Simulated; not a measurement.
**1T-MnSeTe bilayer (like faces together) in a perpendicular field**

Wanted: the out-of-plane response of the 1T-MnSeTe bilayer (like faces together). A positive field points along +c.

Main program and level: unnamed code; plane-wave DFT, PBE-D3(BJ), built-in PAW, in the first sound run; inputs show where later runs differ.

### Step 1. Starting point

The cell holds 6 atoms: 2 Te, 2 Mn and 2 Se. Cell: a = 3.637 Å, b = 3.637 Å, c = 48.841 Å, α = 90.0°, β = 90.0°, γ = 120.0°. Regions: layer 1: 1T-MnSeTe, 3 atoms (1 Te, 1 Mn and 1 Se); layer 2: 1T-MnSeTe, 3 atoms (1 Te, 1 Mn and 1 Se). Vacuum lies along c.

### Step 2. Relaxing the slab

The starting cell is a guess, so the in-plane lattice and the atoms are relaxed first, with the slab cut off from its images along the normal.

Contents of input.yaml:

```yaml
crystal:
  lattice:
    - [3.6372765, 0.0, 0.0]
    - [-1.81863825, 3.1499738496, 0.0]
    - [0.0, 0.0, 48.84051466]
  atoms:
    - { symbol: Te, position: [0.6666666667, 0.3333333333, 0.4084723541] }
    - { symbol: Mn, position: [0.0, 0.0, 0.4416002732], spin: 4.0 }
    - { symbol: Se, position: [0.3333333333, 0.6666666667, 0.4682640527] }
    - { symbol: Te, position: [0.0, 0.0, 0.5915276459] }
    - { symbol: Mn, position: [0.3333333333, 0.6666666667, 0.5583997268], spin: 4.0 }
    - { symbol: Se, position: [0.6666666667, 0.3333333333, 0.5317359473] }
  periodic: [true, true, false]
magnetization:
  spin_polarized: true
kpoints:
  mp_grid: { grid: [12, 12, 1] }
hamiltonian:
  xc: pbe
  dispersion: d3bj
scf:
  occupations: { method: fermi_dirac, width: 0.05 }
  convergence: { dr2_threshold: 1.0e-09 }
relax:
  f_tol: 0.004
  max_steps: 90
  cell: {}
output:
  write_potential: true
  write_density: true
  volumetric_format: npy
```

The run is started by

```
$ dft run input.yaml --threads 4 --pin off --max-ram 12288MiB --backend cpu --events-out ev --progress --plain --runs-dir out
```

Numbers of over 12 decimals in the logs are rounded to 6 here.

What it wrote:

```text
Warning: relax.cell: scf.convergence.dr2_threshold = 1e-9 eV is looser than the 1.67250605576e-10 eV advised for a relaxation that steers and ends on the stress (1e-10 eV for each atom of the cell: 6, times the square of relax.cell.stress_2d_tol = 0.05 N/m over 18.9 Å (the atoms' height at the walk's start and 5 Å past either face), 2.640e-2 GPa, over a crystal's default 0.05). What an SCF threshold leaves in a stress goes as its square root, and in the free energy as the threshold itself, and one threshold admits the most on a small cell: [figures from the program's tests cut] Set scf.convergence.dr2_threshold to 1.67250605576e-10 eV or tighter. [rest of the remark cut]
Engine: dft, x86_64-unknown-linux-gnu
Pseudopotentials: kind: paw
Pseudopotential: Te, paw, valence charge 16, recommended cutoff 420 eV (normal), Te.paw
Pseudopotential: Mn, paw, valence charge 15, recommended cutoff 420 eV (normal), Mn.paw
Pseudopotential: Se, paw, valence charge 16, recommended cutoff 420 eV (normal), Se.paw
Functional definition: PBE
  parameter kappa = 0.804
  parameter beta = 0.066725
  exchange = pbe_x(kappa = kappa, mu = beta*pi^2/3)
  correlation = pbe_c(beta = beta)
Crystal: 6 atoms, lattice volume = 559.582 Å³
Basis set: ecut = 420 eV, 10807 PW (Γ), exchange–correlation on 50×50×720 points (8 copies of the dense FFT grid, shifted against one another)
Bands: 62, of which v1, the nominal top of the filled ones, is band 47 counted from 1 (46 counted from 0)
Symmetry: 6 space group operations
Space group: P3m1 (ITA 156), of the structure as read, at distance tolerance 8.2e-5 Å
Magnetic group: BNS 156.49 (UNI 1279), of the structure as read, at distance tolerance 8.2e-5 Å
k-points: 19 of 144 (time reversal used)
Non-local potential: Te, projectors of the file, l = 0: 2, l = 1: 2, l = 2: 2, l = 3: 2
Non-local potential: Mn, projectors of the file, l = 0: 3, l = 1: 2, l = 2: 3, l = 3: 1
Non-local potential: Se, projectors of the file, l = 0: 2, l = 1: 2, l = 2: 3, l = 3: 1
PAW form: soft (Blöchl's): semilocal exchange-correlation on the pseudo side does not see the compensation charge
PAW one-centre angular grid: Te, 590 points (default); XC on 64 Gauss nodes
PAW one-centre angular grid: Mn, 590 points (default); XC on 64 Gauss nodes
PAW one-centre angular grid: Se, 590 points (default); XC on 64 Gauss nodes
Initial density: superposition of atomic densities (neutral atoms: chi_scale 0, normalization atom)
Starting moments: Σ|m| = 8 μB on 2 of 6 sites
Initial wavefunctions: pseudopotential atomic-orbital guess
Functional: x = pbe(κ = 0.804, μ = 0.219515), c = pbe(β = 0.066725)
SCF iter   1: F=—  HF=-32698.856770 eV  |F-HF|=—  |Δ(HF+E_count)|=         —  Δρ=1.26e-2 (↑1.26e-2 ↓9.42e-3)  dr2=2.98e0  dr2_m=3.86e-1  M=6.227 μB ∫|m|=7.977 μB  β_m=0.30  ethr=3.10e-3  ⟨swp⟩=15.7  Hψ=14917  notcnv=0  defer=32
Mixer restart at iter 1: flushing history
preconditioner: auto → LDOS  [metal: Δε(μ)=0.021 eV  Ē_g=9.169 eV  σ=0.050 eV  W_gap=0.10  n_scr=60 (ndim 8)  ℏωp=9.7 eV  f_vac=0.733  D(μ)=1.69/eV (n_scr^D=10)]
spin=Collinear: LDOS preconditioning applied to the charge; magnetization (m = ρ↑ − ρ↓) channel mixes plain (no charge-response kernel on spin).
SCF iter   2: F=—  HF=-32698.901095 eV  |F-HF|=—  |Δ(HF+E_count)|=   4.43e-2  Δρ=8.50e-3 (↑8.50e-3 ↓7.01e-3)  dr2=7.66e-1  dr2_m=2.20e-1  M=6.190 μB ∫|m|=7.888 μB  β_m=0.50  ethr=3.10e-3  ⟨swp⟩=2.9  Hψ=3835  notcnv=0  defer=218
SCF iter   3: F=—  HF=-32699.404155 eV  |F-HF|=—  |Δ(HF+E_count)|=   5.03e-1  Δρ=5.04e-3 (↑5.04e-3 ↓3.55e-3)  dr2=3.66e-2  dr2_m=8.79e-2  M=6.060 μB ∫|m|=7.583 μB  β_m=0.59  ethr=8.15e-4  ⟨swp⟩=3.8  Hψ=3840  notcnv=0  defer=218
SCF iter   4: F=—  HF=-32699.573765 eV  |F-HF|=—  |Δ(HF+E_count)|=         —  Δρ=5.66e-3 (↑4.39e-3 ↓5.66e-3)  dr2=1.68e-2  dr2_m=1.28e-1  M=5.844 μB ∫|m|=7.031 μB  β_m=0.59  ethr=3.89e-5  ⟨swp⟩=3.9  Hψ=5840  notcnv=0  defer=224
SCF iter   5: F=—  HF=-32699.581635 eV  |F-HF|=—  |Δ(HF+E_count)|=   7.87e-3  Δρ=3.13e-3 (↑3.13e-3 ↓2.62e-3)  dr2=3.91e-3  dr2_m=4.18e-2  M=5.809 μB ∫|m|=6.906 μB  β_m=0.80  ethr=1.79e-5  ⟨swp⟩=3.4  Hψ=5037  notcnv=0  defer=223
SCF iter   6: F=—  HF=-32699.581577 eV  |F-HF|=—  |Δ(HF+E_count)|=   5.78e-5  Δρ=7.71e-4 (↑4.93e-4 ↓7.71e-4)  dr2=9.25e-3  dr2_m=2.21e-4  M=5.755 μB ∫|m|=6.777 μB  β_m=0.70  ethr=4.15e-6  ⟨swp⟩=3.0  Hψ=5297  notcnv=0  defer=223
SCF iter   7: F=—  HF=-32699.580258 eV  |F-HF|=—  |Δ(HF+E_count)|=   1.32e-3  Δρ=1.96e-4 (↑1.96e-4 ↓1.34e-4)  dr2=1.55e-4  dr2_m=1.14e-4  M=5.754 μB ∫|m|=6.760 μB  β_m=0.76  ethr=4.15e-6  ⟨swp⟩=2.8  Hψ=4784  notcnv=0  defer=223
SCF iter   8: F=—  HF=-32699.580387 eV  |F-HF|=—  |Δ(HF+E_count)|=   1.29e-4  Δρ=4.24e-5 (↑2.45e-5 ↓4.24e-5)  dr2=1.45e-5  dr2_m=2.76e-6  M=5.750 μB ∫|m|=6.753 μB  β_m=0.75  ethr=1.65e-7  ⟨swp⟩=3.7  Hψ=5163  notcnv=0  defer=225
SCF iter   9: F=—  HF=-32699.580391 eV  |F-HF|=—  |Δ(HF+E_count)|=   4.42e-6  Δρ=1.55e-5 (↑1.55e-5 ↓1.19e-5)  dr2=5.16e-6  dr2_m=4.89e-7  M=5.750 μB ∫|m|=6.752 μB  β_m=0.74  ethr=1.54e-8  ⟨swp⟩=3.0  Hψ=4528  notcnv=0  defer=225
SCF iter  10: F=—  HF=-32706.255577 eV  |F-HF|=—  |Δ(HF+E_count)|=         —  Δρ=8.73e-2 (↑8.73e-2 ↓8.32e-2)  dr2=1.83e-1  dr2_m=3.73e1  M=0.312 μB ∫|m|=5.913 μB  β_m=1.00  ethr=5.49e-9  ⟨swp⟩=3.1  Hψ=3935  notcnv=0  defer=225
Mixer restart at iter 10: flushing history
SCF iter  11: F=—  HF=-32699.691075 eV  |F-HF|=—  |Δ(HF+E_count)|=    6.56e0  Δρ=1.35e-2 (↑5.01e-3 ↓1.35e-2)  dr2=4.77e-1  dr2_m=4.25e-1  M=0.140 μB ∫|m|=6.401 μB  β_m=0.74  ethr=5.32e-5  ⟨swp⟩=5.3  Hψ=6502  notcnv=0  defer=225
SCF iter  12: F=—  HF=-32699.590193 eV  |F-HF|=—  |Δ(HF+E_count)|=   1.01e-1  Δρ=5.56e-3 (↑5.56e-3 ↓1.24e-3)  dr2=1.61e-1  dr2_m=3.68e-2  M=0.052 μB ∫|m|=6.491 μB  β_m=0.76  ethr=5.32e-5  ⟨swp⟩=4.9  Hψ=6446  notcnv=0  defer=199
SCF iter  13: F=—  HF=-32699.584420 eV  |F-HF|=—  |Δ(HF+E_count)|=   5.77e-3  Δρ=4.20e-3 (↑8.68e-4 ↓4.20e-3)  dr2=6.21e-2  dr2_m=2.84e-2  M=0.040 μB ∫|m|=6.574 μB  β_m=0.77  ethr=5.32e-5  ⟨swp⟩=3.8  Hψ=5674  notcnv=0  defer=200
SCF iter  14: F=—  HF=-32699.562475 eV  |F-HF|=—  |Δ(HF+E_count)|=   2.19e-2  Δρ=2.67e-4 (↑2.67e-4 ↓2.61e-4)  dr2=3.57e-3  dr2_m=6.42e-5  M=0.005 μB ∫|m|=6.617 μB  β_m=0.64  ethr=5.32e-5  ⟨swp⟩=3.6  Hψ=5409  notcnv=0  defer=203
SCF iter  15: F=—  HF=-32699.561653 eV  |F-HF|=—  |Δ(HF+E_count)|=   8.21e-4  Δρ=1.68e-4 (↑9.71e-5 ↓1.68e-4)  dr2=2.73e-4  dr2_m=7.66e-5  M=-0.000 μB ∫|m|=6.622 μB  β_m=0.72  ethr=3.80e-6  ⟨swp⟩=3.1  Hψ=4483  notcnv=0  defer=202
[...]
SCF iter  12: F=—  HF=-32699.998490 eV  |F-HF|=—  |Δ(HF+E_count)|=   1.23e-5  Δρ=2.56e-7 (↑2.56e-7 ↓1.72e-7)  dr2=1.59e-9  dr2_m=1.32e-11  M=5.939 μB ∫|m|=7.136 μB  β_m=0.69  ethr=1.00e-12  ⟨swp⟩=4.3  Hψ=4906  notcnv=0  defer=51
iter 13 met the thresholds in force, and the SCF goes on: an eigenvalue changes by 2.22 meV, over its tolerance of 0.06 meV (output.eigenvalues, Limitations)
SCF iter  13: F=-32699.998491 eV  HF=-32699.998491 eV  |F-HF|=8.91e-9  |Δ(HF+E_count)|=   1.55e-7  Δρ=1.53e-7 (↑1.53e-7 ↓7.04e-8)  dr2=2.78e-10  dr2_m=1.24e-11  M=5.939 μB ∫|m|=7.136 μB  β_m=0.70  ethr=1.00e-12  ⟨swp⟩=22.2  Hψ=19073  notcnv=0
iter 14 met the thresholds in force, and the SCF goes on: an eigenvalue changes by 1.54 meV, over its tolerance of 0.05 meV (output.eigenvalues, Limitations)
SCF iter  14: F=-32699.998491 eV  HF=-32699.998491 eV  |F-HF|=2.63e-8  |Δ(HF+E_count)|=   1.69e-8  Δρ=4.48e-8 (↑4.48e-8 ↓2.65e-8)  dr2=3.51e-11  dr2_m=8.13e-13  M=5.939 μB ∫|m|=7.136 μB  β_m=1.00  ethr=1.00e-12  ⟨swp⟩=8.6  Hψ=11853  notcnv=0
Mixer restart at iter 14: flushing history
iter 15 met the thresholds in force, and the SCF goes on: an eigenvalue changes by 0.06 meV, over its tolerance of 0.05 meV (output.eigenvalues, Limitations)
SCF iter  15: F=-32699.998491 eV  HF=-32699.998491 eV  |F-HF|=9.31e-10  |Δ(HF+E_count)|=   2.64e-8  Δρ=4.78e-8 (↑4.40e-8 ↓4.78e-8)  dr2=6.49e-11  dr2_m=1.54e-13  M=5.939 μB ∫|m|=7.136 μB  β_m=1.00  ethr=1.00e-12  ⟨swp⟩=9.0  Hψ=11548  notcnv=0  κ⁻¹=1.0e0(r=1)
SCF iter  16: F=-32699.998491 eV  HF=-32699.998491 eV  |F-HF|=2.96e-9  |Δ(HF+E_count)|=  9.82e-11  Δρ=7.28e-8 (↑7.28e-8 ↓7.01e-8)  dr2=1.63e-9  dr2_m=1.52e-12  M=5.939 μB ∫|m|=7.136 μB  β_m=1.00  ethr=1.00e-12  ⟨swp⟩=1.1  Hψ=2358  notcnv=0  κ⁻¹=3.6e-2(r=2)
SCF iter  17: F=-32699.998491 eV  HF=-32699.998491 eV  |F-HF|=3.49e-10  |Δ(HF+E_count)|=  2.22e-10  Δρ=4.25e-8 (↑3.64e-8 ↓4.25e-8)  dr2=7.24e-11  dr2_m=1.45e-13  M=5.939 μB ∫|m|=7.136 μB  ethr=1.00e-12  ⟨swp⟩=5.7  Hψ=9996  notcnv=0
WARN: dispersion: an atom stands within reach of a switch of its C6 between two reference coordination numbers of its element: through that C6 alone, e_disp changes by 0.025 eV or more while the distances to its neighbours run over a stretch of 0.05 Å that contains this geometry (sites counted from 0 in the run's list of atoms or, in a supercell that it derives, in that cell's: here a list of 6) — site 1 (Mn): coordination number 5.705 (about 5.50 to 5.91 with every neighbour 0.05 Å farther or nearer), switch near 5.763 between the references 1.641 (weight 0.98) and 9.885 (weight 0.02), e_disp changing by some 0.21 eV; [rest of the remark cut]
SCF 10 converged in 17 iterations: F = -32699.998491 eV  dr2 = 7.24e-11
relax step  10: F+E_penalty+E_count = -32699.99849055 eV  Δ(F+E_penalty+E_count) = -3.595e-5 eV  max|allowed force component| = 1.638e-3 eV/Å  Δτ_max = 0.0000 Å  P = -0.003 N/m  Ω = 560.441 Å³  fix = [c, alpha, beta]  reactions: c -0.000 N/m  stress off target by 2.56e-3 N/m on what of the cell is left free  SCF on the basis re-selected at this cell (its energy is not comparable with the rows above)  (17 SCF iters)
basis re-selected at this cell: Δ(F+E_penalty+E_count) = -3.595e-5 eV, ΔP = +0.000 N/m vs the last step (what re-selecting the basis moved, of the pressure what is left beyond the Pulay correction that the steps carried, after the strain that the cell walked since its last selection, with what the two solves' SCF thresholds leave and, on support functions, any second-order correction that the steps lacked; it is no m [...]
WARN: The output density's exchange-correlation potential varies sharply where the density is thin. Do not read a vacuum level from v_tot or v_xc, or from such a field of the output density. On a cell that repeats whose density bears no net charge and no dipole along the vacuum's axis use v_es (v_loc + v_h of the components); under efield.dipole_correction with no amplitude use v_es + v_field, which holds any externa [...]
dispersion: the relaxed geometry stands within reach of a switch of an atom's C6, across which e_disp changes (each atom's share, over what another start of this relaxation can change, by strains that relax.cell.fix and crystal.periodic leave, which move a neighbour at the mean distance by 0.05 Å at the most, and each atom moved with its periodic images by 0.025 Å at the most, and none along a coordinate that relax.c [...]
SCF converged after 17 iterations
an eigenvalue changed by more than its tolerance at an iteration that met the thresholds in force, so the SCF went on 3 times, its first undamped step at iteration 14: the last check found none over its tolerance
Magnetization: 5.9393 μB (49.9697 up, 44.0303 down)
Absolute magnetization: 7.1281 μB (∫|ρ↑−ρ↓|, with the PAW one-centre terms)
Spin contamination: 0.4290 ħ² per cell (⟨S²⟩ above its minimum at these occupations)
Per-site moments (μB) at R_I (Å): [(-0.104036, 1.119404), (3.002451, 1.023632), (-0.078347, 1.023632), (-0.106080, 1.119338), (3.042321, 1.025067), (-0.083313, 1.025067)]
Free energy (F): -32699.998491 eV
Harris-Foulkes:  -32699.998491 eV  (|F-HF|=3.49e-10)
Internal energy: -32699.972885 eV  (E = F + TS)
E sigma→0 (E₀):  -32699.985688 eV
Entropy (-TS):   -0.025606 eV (-4.268 meV/atom)
Fermi energy:    -4.492852 eV
--- Per-component energies (eV) ---
  E_band       = -3205.244679
  E_kinetic    = 1201.681765
  E_local      = -612454.564411  (includes V_loc(G=0)·N_el)
  E_nonlocal   = -1321.346254
  E_hartree    = 305493.709817
  E_xc         = -681.970445
  E_vxc        = -692.410700  (∫ρ·V_xc dr)
  E_paw        = -15751.842668  (= ΣΔE_a)
  E_vpaw       = -926.020631  (= ΣTr[D̂ρ^β])
  E_aug_tail   = -0.001556  (compensation charges beyond the density's cutoff)
  E_ewald      = 290816.650232
  E_disp       = -2.289365  (pairwise vdW)
  E_smearing   = -0.025606  (= −TS)
  E_closure    = 0.000000  (closes the sum)
  Σ components = -32699.998491   (vs F -32699.998491, Δ=0.00e0)
--- Forces (eV/Å), atoms counted from 1 ---
  atom   1  Te     0.00000000    -0.00000000     0.00008589
  atom   2  Mn    -0.00000000     0.00000000     0.00073372
  atom   3  Se    -0.00000000     0.00000000    -0.00073442
  atom   4  Te     0.00000000    -0.00000000    -0.00163842
  atom   5  Mn    -0.00000000     0.00000000     0.00144272
  atom   6  Se    -0.00000000     0.00000000     0.00011021
  max |Σ_I F_I| component: 3.07e-7 eV/Å
--- 2D stress c σ (N/m, compression-positive) ---
       -0.002556       0.000000      -0.000000
       -0.000000      -0.002556      -0.000000
       -0.000000      -0.000000      -0.000000
  P = ½ c Tr σ = -0.0026 N/m
--- Band table (eV; the first three rows and the last of 38) ---
  k-point 0 ↑: bands = [... 43 lower, -6.9606, -6.3443, -4.5438, -4.2702, -4.2702, -3.9866, -3.9866, -2.5794, ... 11 higher]
  k-point 1 ↑: bands = [... 43 lower, -6.9260, -6.2048, -5.0878, -4.4483, -4.3816, -4.0805, -4.0759, -3.1228, ... 11 higher]
  k-point 2 ↑: bands = [... 43 lower, -6.9400, -5.9246, -5.7595, -5.3071, -4.6860, -4.5673, -4.3621, -4.0145, ... 11 higher]
  k-point 18 ↓: bands = [... 43 lower, -6.5955, -3.8180, -3.7760, -3.6388, -3.6056, -3.5578, -3.5384, -3.1689, ... 11 higher]
  the weakly bound empty levels are not read free of the cell's end (no_gap_told)
--- Relaxed structure (9 steps of the walk, 6 accepted, 1 SCFs on fresh bases) ---
  F+E_penalty+E_count = -32699.99849055 eV   max|allowed force component| = 1.638e-3 eV/Å   (the final SCF, on the basis selected at the relaxed cell)
  cell:  # Å, volume = 560.4411 Å³
    - [3.640069, 0, 0]
    - [-1.820034, 3.152392, 0]
    - [0, 0, 48.84051466]
  atoms:
    - { symbol: Te, position: [0.666667, 0.333333, 0.410072] }
    - { symbol: Mn, position: [0, 0, 0.445224] }
    - { symbol: Se, position: [0.333333, 0.666667, 0.472242] }
    - { symbol: Te, position: [0, 0, 0.589969] }
    - { symbol: Mn, position: [0.333333, 0.666667, 0.554822] }
    - { symbol: Se, position: [0.666667, 0.333333, 0.527670] }
```

It took 6 min on 4 threads of Intel Xeon Platinum 8488C (Sapphire Rapids), shared host; peak memory 2.1 GiB; 23 min of CPU time.

The steps of the relaxation:

```tsv
step	energy less that of the first step (eV)	largest force component (eV/Å)	volume (Å³)
1	0.0000	0.4507	559.58
2	-0.4093	0.3186	552.28
3	-0.1664	3.5130	553.42
4	-0.4174	0.0516	558.29
5	-0.4171	0.0468	560.96
6	-0.4180	0.0467	560.07
7	-0.4172	0.1469	561.31
8	-0.4181	0.0156	560.34
9	-0.4181	0.0016	560.44
10*	-0.4181	0.0016	560.44
```

Relaxation steps marked * repeat the geometry before them on a plane-wave basis chosen anew for their cell, so energy and pressure can jump there. Relaxation steps 3, 5, 7 were tried and not accepted.

The run keeps the 6 symmetry operations that it works with, so distortions that break them were not tested.

```tsv
cell as run	before	after	change
a (Å)	3.637	3.640	+0.1 %
b (Å)	3.637	3.640	+0.1 %
```

The atoms that moved most (Å, along periodic axes as changes of fractional coordinates times the final cell, across vacuum about the mean position):

```tsv
atom	dx	dy	dz	length
Se6	0.000	0.000	-0.199	0.199
Se3	0.000	0.000	0.194	0.194
Mn2	0.000	0.000	0.177	0.177
Mn5	0.000	0.000	-0.175	0.175
Te1	0.000	0.000	0.078	0.078
Te4	0.000	0.000	-0.076	0.076
```

Final coordinates:

```xyz
6
Lattice="3.6401 0.0000 0.0000 -1.8200 3.1524 0.0000 0.0000 0.0000 48.8405" Properties=species:S:1:pos:R:3
Te    1.8200    1.0508   20.0281
Mn    0.0000    0.0000   21.7450
Se    0.0000    2.1016   23.0646
Te    0.0000    0.0000   28.8144
Mn    0.0000    2.1016   27.0978
Se    1.8200    1.0508   25.7717
```

Numbers from this step:

```
energy at zero smearing : -32699.9857 eV
total moment            : 5.939 μB
site moments            : -0.1040, 3.002, -0.07835, -0.1061, 3.042, -0.08331 μB
```

Site moment by atom:

```tsv
atom	site moment (μB)
Te1	-0.10
Mn2	3.00
Se3	-0.08
Te4	-0.11
Mn5	3.04
Se6	-0.08
```

The lattice constant a goes from 3.637 to 3.640 Å.

(Continued in part 2 of 3.)

[Logs are printed without paths, hosts, clocks, repeated set-up lines and the standing remarks that a program may print on its own settings, such as how far it seeks lower states.]

[Hosts, paths, dates, database ids (printed as entryN), source tags and the programs' standing remarks are cut or masked in the printed files.]

[Maps of the electrostatic potential energy from the program leave out the sawtooth potential of an applied field or a dipole correction, so their vacuum need not be flat; planar profiles and work functions include it.]
